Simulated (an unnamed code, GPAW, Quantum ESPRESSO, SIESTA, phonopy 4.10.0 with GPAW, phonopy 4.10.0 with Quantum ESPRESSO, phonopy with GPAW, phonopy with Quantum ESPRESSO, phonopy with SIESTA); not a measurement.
# KTaS3 (Pm-3m): frozen phonons in the unit cell

Wanted: relaxed cell and Γ modes of KTaS3 (Pm-3m), from more than one program.

Main program and level: Quantum ESPRESSO 7.5; DFT LDA, scalar-relativistic, plane waves, JTH PAW pseudopotentials (first level).

Most raw output is cut from this account.

The structure was built from a prototype and need not be the compound's stable phase.

## 1. The starting structure

Symmetry: Pm-3m, No. 221, cubic system. The conventional cell has a = 4.861 Å, b = 4.861 Å, c = 4.861 Å, α = 90.00°, β = 90.00°, γ = 90.00°. K has 12 S at 3.44 Å nearest. Nearest to Ta lie 6 S at 2.43 Å. Nearest to S lie 2 Ta at 2.43 Å and 4 K at 3.44 Å. Farther neighbours and most contacts between anions are not listed.

## 2. A probe with smearing

A cheap run with smearing and empty bands tells whether the crystal has a gap, which sets the smearing width and the k meshes later on.

This step: DFT LDA, scalar-relativistic, plane waves, PAW; PAW set soft_1 (unnamed code).

Contents of input.yaml:

```yaml
crystal:
  lattice:
    - [4.8608, 0.0, 0.0]
    - [0.0, 4.8608, 0.0]
    - [0.0, 0.0, 4.8608]
  atoms:
    - { symbol: K, position: [0.0, 0.0, 0.0] }
    - { symbol: Ta, position: [0.5, 0.5, 0.5] }
    - { symbol: S, position: [0.5, 0.5, 0.0] }
    - { symbol: S, position: [0.5, 0.0, 0.5] }
    - { symbol: S, position: [0.0, 0.5, 0.5] }
kpoints:
  mp_grid: { grid: [4, 4, 4] }
hamiltonian:
  xc: lda
  pseudopotentials: { kind: paw, paw: { folder: soft_1 }, xc_functional: pbe }
scf:
  occupations: { method: gaussian, width: 0.1 }
output:
  forces: true
  stress: true
  eigenvalues: true
```

Command:

```sh
$ dft run input.yaml --threads 2 --pin off --max-ram 5120MiB --backend cpu --events-out ev --progress --plain --runs-dir out
```

The job ended after 1.5 s (2 threads of Arm Neoverse V2, shared host; peak memory 0.33 GiB).

Worked out from the results:

* pressure: -5.430 GPa
* volume per atom: 22.97 Å³
* gap on the k-mesh: 0 eV

No gap opens on this mesh, so smearing is kept; the start stands at -5.4 GPa.

## 3. Relaxing the cell, Quantum ESPRESSO LDA

A level has its own equilibrium cell, which is sought here; levels that aren't relaxed below take the first one's cell. Plane waves with JTH PAW potentials: the basis doesn't move with the atoms and converges with the cutoff.

This step: DFT LDA, scalar-relativistic, plane waves, JTH PAW pseudopotentials (Quantum ESPRESSO 7.5).

Contents of relax.py:

```python
import os
import numpy as np
from ase.io import read, write
from ase.calculators.espresso import Espresso, EspressoProfile
from ase.constraints import FixSymmetry
from ase.optimize import BFGS
from ase.filters import FrechetCellFilter

def calculator(label):
    return Espresso(profile=EspressoProfile(command='mpirun -n 2 pw.x -nk 2', pseudo_dir=os.path.abspath('pseudo')), directory=label,
                    pseudopotentials={'K': 'K.upf', 'Ta': 'Ta.upf', 'S': 'S.upf'}, kpts=(8, 8, 8),
                    input_data=dict(ecutwfc=54.0, ecutrho=270.0, occupations='smearing', smearing='fd', degauss=0.00735, conv_thr=1e-10,
                                    mixing_beta=0.7, electron_maxstep=200, tprnfor=True, tstress=True))

atoms = read('POSCAR')
atoms.set_constraint(FixSymmetry(atoms, symprec=1e-3))
atoms.calc = calculator('relax')
opt = BFGS(FrechetCellFilter(atoms), trajectory='relax.traj')
if not opt.run(fmax=0.002, steps=80):
    raise RuntimeError('relaxation not converged')
print('cell', atoms.cell.cellpar().round(4), 'volume per atom', round(atoms.get_volume() / len(atoms), 4))
```

Contents of POSCAR:

```
K  Ta S 
 1.0000000000000000
     4.8608000000000002    0.0000000000000000    0.0000000000000000
     0.0000000000000000    4.8608000000000002    0.0000000000000000
     0.0000000000000000    0.0000000000000000    4.8608000000000002
 K   Ta  S  
   1   1   3
Direct
  0.0000000000000000  0.0000000000000000  0.0000000000000000
  0.5000000000000000  0.5000000000000000  0.5000000000000000
  0.5000000000000000  0.5000000000000000  0.0000000000000000
  0.5000000000000000  0.0000000000000000  0.5000000000000000
  0.0000000000000000  0.5000000000000000  0.5000000000000000
```

Command:

```sh
$ python relax.py
```

The steps of the relaxation:

```
step  energy less that of the first step (eV)  volume (Å³)
   1                                   0.0000       114.85
   2                                  -0.0201       114.16
   3                                  -0.1041       107.90
   4                                  -0.1046       108.35
   5                                  -0.1046       108.32
```

```
conventional cell, symmetrised  before  after  change
                         a (Å)   4.861  4.767  -1.9 %
                         b (Å)   4.861  4.767  -1.9 %
                         c (Å)   4.861  4.767  -1.9 %
              volume (Å³/atom)   22.97  21.66  -5.7 %
```

Final coordinates:

```
K Ta S
1.0
     4.76689    0.00000    0.00000
     0.00000    4.76689    0.00000
     0.00000    0.00000    4.76689
K Ta S
1 1 3
Direct
  0.00000 0.00000 0.00000
  0.50000 0.50000 0.50000
  0.50000 0.50000 0.00000
  0.50000 0.00000 0.50000
  0.00000 0.50000 0.50000
```

Worked out from the results:

- volume per atom: 21.66 Å³

The cutoff is raised for this step, since the stress converges more slowly than the forces and a low one would shrink the cell.

## 4. Forces on displaced atoms, Quantum ESPRESSO LDA (own cell)

At the zone centre all cells move alike, so single atoms of the unit cell are moved, by 0.01 Å along the few directions that symmetry leaves unlike.

Contents of forces.py:

```python
import os
import numpy as np
from ase.io import read, write
from ase.calculators.espresso import Espresso, EspressoProfile
from glob import glob

def calculator(label):
    return Espresso(profile=EspressoProfile(command='mpirun -n 2 pw.x -nk 2', pseudo_dir=os.path.abspath('pseudo')), directory=label,
                    pseudopotentials={'K': 'K.upf', 'Ta': 'Ta.upf', 'S': 'S.upf'}, kpts=(8, 8, 8),
                    input_data=dict(ecutwfc=40.0, ecutrho=200.0, occupations='smearing', smearing='fd', degauss=0.00735, conv_thr=1e-10,
                                    mixing_beta=0.7, electron_maxstep=200, tprnfor=True, tstress=False))

forces = []
for name in sorted(glob('POSCAR-*')):
    atoms = read(name, format='vasp')
    atoms.calc = calculator(name.replace('POSCAR', 'disp'))
    forces.append(atoms.get_forces())
    print(name, 'energy', round(atoms.get_potential_energy(), 6), 'eV  largest force', round(float(abs(forces[-1]).max()), 5), 'eV/A', flush=True)
np.save('forces.npy', np.array(forces))
```

Contents of POSCAR:

```
K  Ta S 
 1.0000000000000000
     4.7668851000000005    0.0000000000000000    0.0000000000000000
     0.0000000000000000    4.7668851000000005    0.0000000000000000
     0.0000000000000000    0.0000000000000000    4.7668851000000005
 K   Ta  S  
   1   1   3
Direct
  0.0000000000000000  0.0000000000000000  0.0000000000000000
  0.4999999999999999  0.4999999999999999  0.4999999999999999
  0.4999999999999999  0.4999999999999999  0.0000000000000000
  0.4999999999999999  0.0000000000000000  0.4999999999999999
  0.0000000000000000  0.4999999999999999  0.4999999999999999
```

Contents of displace.py:

```python
import phonopy
from phonopy.interface.calculator import read_crystal_structure, write_supercells_with_displacements

cell, info = read_crystal_structure('POSCAR', interface_mode='vasp')
ph = phonopy.Phonopy(cell, supercell_matrix=[1, 1, 1], primitive_matrix='P')
ph.generate_displacements(distance=0.01)
write_supercells_with_displacements('vasp', ph.supercell, ph.supercells_with_displacements)
ph.save('phonopy_disp.yaml')
print(len(ph.supercells_with_displacements), 'displaced supercells of', len(ph.supercell), 'atoms')
```

Command:

```sh
$ python displace.py
$ python forces.py
```

The largest force components lie between 0.011 and 0.091 eV/Å. The forces are taken at 40 Ry, well under the cutoff of the relaxation, so they carry a larger basis error.

## 5. Force constants by phonopy, Quantum ESPRESSO LDA (own cell)

Forces over shifts give the constants, symmetry fills in the rest, and the drift of the forces is removed so that the acoustic modes vanish at Γ.

Contents of phonons.py:

```python
import numpy as np
import phonopy

ph = phonopy.load('phonopy_disp.yaml', produce_fc=False, is_nac=False)
f = np.load('forces.npy')
ph.forces = f - f.mean(axis=1, keepdims=True)
ph.produce_force_constants()
ph.symmetrize_force_constants()
ph.run_qpoints([[0, 0, 0]])
print('THz', np.round(ph.qpoints.frequencies[0], 3))
ph.set_irreps([0, 0, 0], degeneracy_tolerance=0.05)
ph.show_irreps()
```

Command:

```sh
$ python phonons.py
```

Worked out from the results:

```yaml
highest_optical_zone_centre_mode_no_lo_to_term: 360.1 cm⁻¹
lowest_optical_zone_centre_mode: 70.83 cm⁻¹
```

No LO-TO term; unit eigenvectors of the mass-weighted matrix. Modes at Γ, with each element's share of the kinetic energy:

```
mode  frequency (cm⁻¹)  symmetry  K %  Ta %  S %
   1               0.0       T1u   12    57   30
   2               0.0       T1u   12    57   30
   3               0.0       T1u   12    57   30
   4              70.8       T1u   48    35   17
   5              70.8       T1u   48    35   17
   6              70.8       T1u   48    35   17
   7             113.7       T1u   40     5   55
   8             113.7       T1u   40     5   55
   9             113.7       T1u   40     5   55
  10             124.3       T2u    0     0  100
  11             124.3       T2u    0     0  100
  12             124.3       T2u    0     0  100
  13             360.1       T1u    0     3   97
  14             360.1       T1u    0     3   97
  15             360.1       T1u    0     3   97
```

Displacements in mode 4 (70.8 cm⁻¹), the largest set to 1:
```
K1   0.00  0.90  1.00
Ta2  0.00 -0.36 -0.40
S3   0.00  0.42  0.10
S4   0.00  0.09  0.47
S5   0.00  0.42  0.47
```

Displacements in mode 10 (124.3 cm⁻¹), the largest set to 1:
```
K1   0.00  0.00  0.00
Ta2  0.00  0.00  0.00
S3  -1.00 -0.13  0.00
S4   1.00  0.00  0.47
S5   0.00  0.13 -0.47
```

The lowest optical mode at Γ lies at 71 cm⁻¹.

## 6. The level's own cell, GPAW LDA

A level has its own equilibrium cell, which is sought here; levels that aren't relaxed below take the first one's cell. Plane waves don't move with the atoms and converge with the cutoff; the PAW setups add fixed atomic parts.

This step: DFT LDA, scalar-relativistic, plane waves, GPAW PAW setups (GPAW 26.7.0).

Contents of relax.py:

```python
import os
import numpy as np
from ase.io import read, write
from gpaw import GPAW, PW, FermiDirac
from ase.constraints import FixSymmetry
from ase.optimize import BFGS
from ase.filters import FrechetCellFilter

def calculator(label):
    return GPAW(mode=PW(650), xc='LDA', kpts={'size': (8, 8, 8), 'gamma': True}, occupations=FermiDirac(0.1),
                convergence={'forces': 1e-4, 'density': 1e-7}, maxiter=200, txt=label + '.txt')

atoms = read('POSCAR')
atoms.set_constraint(FixSymmetry(atoms, symprec=1e-3))
atoms.calc = calculator('relax')
opt = BFGS(FrechetCellFilter(atoms), trajectory='relax.traj')
if not opt.run(fmax=0.002, steps=80):
    raise RuntimeError('relaxation not converged')
print('cell', atoms.cell.cellpar().round(4), 'volume per atom', round(atoms.get_volume() / len(atoms), 4))
```

POSCAR is that of step 4.

Command:

```sh
$ mpirun -n 2 gpaw python relax.py
```

Little changed from the start: no atom moved by 0.005 Å and no cell edge by 0.1 %.

Worked out from the results:

```yaml
volume_per_atom: 21.64 Å³
```

Its volume is 0.1 % below that of the first level. The cutoff is raised for this step, since the stress converges more slowly than the forces and a low one would shrink the cell.

## 7. Forces on displaced atoms, GPAW LDA (own cell)

Contents of forces.py:

```python
import os
import numpy as np
from ase.io import read, write
from gpaw import GPAW, PW, FermiDirac
from glob import glob
from ase.parallel import parprint, world

def calculator(label):
    return GPAW(mode=PW(500), xc='LDA', kpts={'size': (8, 8, 8), 'gamma': True}, occupations=FermiDirac(0.1),
                convergence={'forces': 1e-4, 'density': 1e-7}, maxiter=200, txt=label + '.txt')

forces = []
for name in sorted(glob('POSCAR-*')):
    atoms = read(name, format='vasp')
    atoms.calc = calculator(name.replace('POSCAR', 'disp'))
    forces.append(atoms.get_forces())
    parprint(name, 'energy', round(atoms.get_potential_energy(), 6), 'eV  largest force', round(float(abs(forces[-1]).max()), 5), 'eV/A', flush=True)
if world.rank == 0:
    np.save('forces.npy', np.array(forces))
```

Contents of POSCAR:

```
K  Ta S 
 1.0000000000000000
     4.7652820999999976    0.0000000000000000    0.0000000000000000
     0.0000000000000000    4.7652820999999976    0.0000000000000000
     0.0000000000000000    0.0000000000000000    4.7652820999999976
 K   Ta  S  
   1   1   3
Direct
  0.0000000000000000  0.0000000000000000  0.0000000000000000
  0.5000000000000000  0.5000000000000000  0.5000000000000000
  0.5000000000000000  0.5000000000000000  0.0000000000000000
  0.5000000000000000  0.0000000000000000  0.5000000000000000
  0.0000000000000000  0.5000000000000000  0.5000000000000000
```

displace.py is that of step 4.

Command:

```sh
$ python displace.py
$ mpirun -n 2 gpaw python forces.py
```

Numbers from this step:

- net force left over, by displaced cell: 1.00e-5, 0, 0 eV/Å

The largest force components lie between 0.011 and 0.089 eV/Å.

## 8. From forces to phonons, GPAW LDA (own cell)

phonons.py is that of step 5.

Command:

```sh
$ python phonons.py
```

Worked out from the results:

- highest optical zone-centre mode (no LO-TO term): 357.2 cm⁻¹
- lowest optical zone-centre mode: 68.01 cm⁻¹

No LO-TO term; unit eigenvectors of the mass-weighted matrix. The modes at Γ (shares of kinetic energy by element, %):

```
mode  frequency (cm⁻¹)  symmetry  K %  Ta %  S %
   1               0.0       T1u   12    57   30
   2               0.0       T1u   12    57   30
   3               0.0       T1u   12    57   30
   4              68.0       T1u   45    36   19
   5              68.0       T1u   45    36   19
   6              68.0       T1u   45    36   19
   7             110.7       T1u   43     4   53
   8             110.7       T1u   43     4   53
   9             110.7       T1u   43     4   53
  10             123.9       T2u    0     0  100
  11             123.9       T2u    0     0  100
  12             123.9       T2u    0     0  100
  13             357.2       T1u    0     2   98
  14             357.2       T1u    0     2   98
  15             357.2       T1u    0     2   98
```

The highest optical mode goes from 360.1 cm⁻¹ in the first level to 357.2 cm⁻¹, in a cell 0.1 % smaller.

## 9. Side by side: Quantum ESPRESSO LDA JTH PAW 40 (own cell) and GPAW LDA 500 (own cell)

Modes are matched by rank at each shared wavevector, so modes of unlike symmetry can be paired where their order differs.

Worked out from the results:

| Property | Result |
| --- | --- |
| root-mean-square difference | 2.51 cm⁻¹ |
| largest difference | 2.97 cm⁻¹ |

Mode numbers are those of the first run; the acoustic modes at Γ are left out. Frequencies side by side, by row:

```
q (reciprocal lattice)  mode  Quantum ESPRESSO LDA JTH PAW 40 (own cell) (cm⁻¹)  GPAW LDA 500 (own cell) (cm⁻¹)
                 0 0 0     4                                              70.83                           68.01
                 0 0 0     5                                              70.83                           68.01
                 0 0 0     6                                              70.83                           68.01
                 0 0 0     7                                              113.7                           110.7
                 0 0 0     8                                              113.7                           110.7
                 0 0 0     9                                              113.7                           110.7
                 0 0 0    10                                              124.3                           123.9
                 0 0 0    11                                              124.3                           123.9
                 0 0 0    12                                              124.3                           123.9
                 0 0 0    13                                              360.1                           357.2
                 0 0 0    14                                              360.1                           357.2
                 0 0 0    15                                              360.1                           357.2
```

The largest difference on the solved modes is 3.0 cm⁻¹, 0.82 % of the first level's highest frequency.

[end of part 1 of 2]

[Host names and launcher messages were left out of these logs when they were recorded.]

[Logs are printed without paths, hosts, clocks, repeated set-up lines and the standing remarks that a program may print on its own settings, such as how far it seeks lower states.]

[Hosts, paths, dates, database ids (printed as entryN), source tags and the programs' standing remarks are cut or masked in the printed files.]
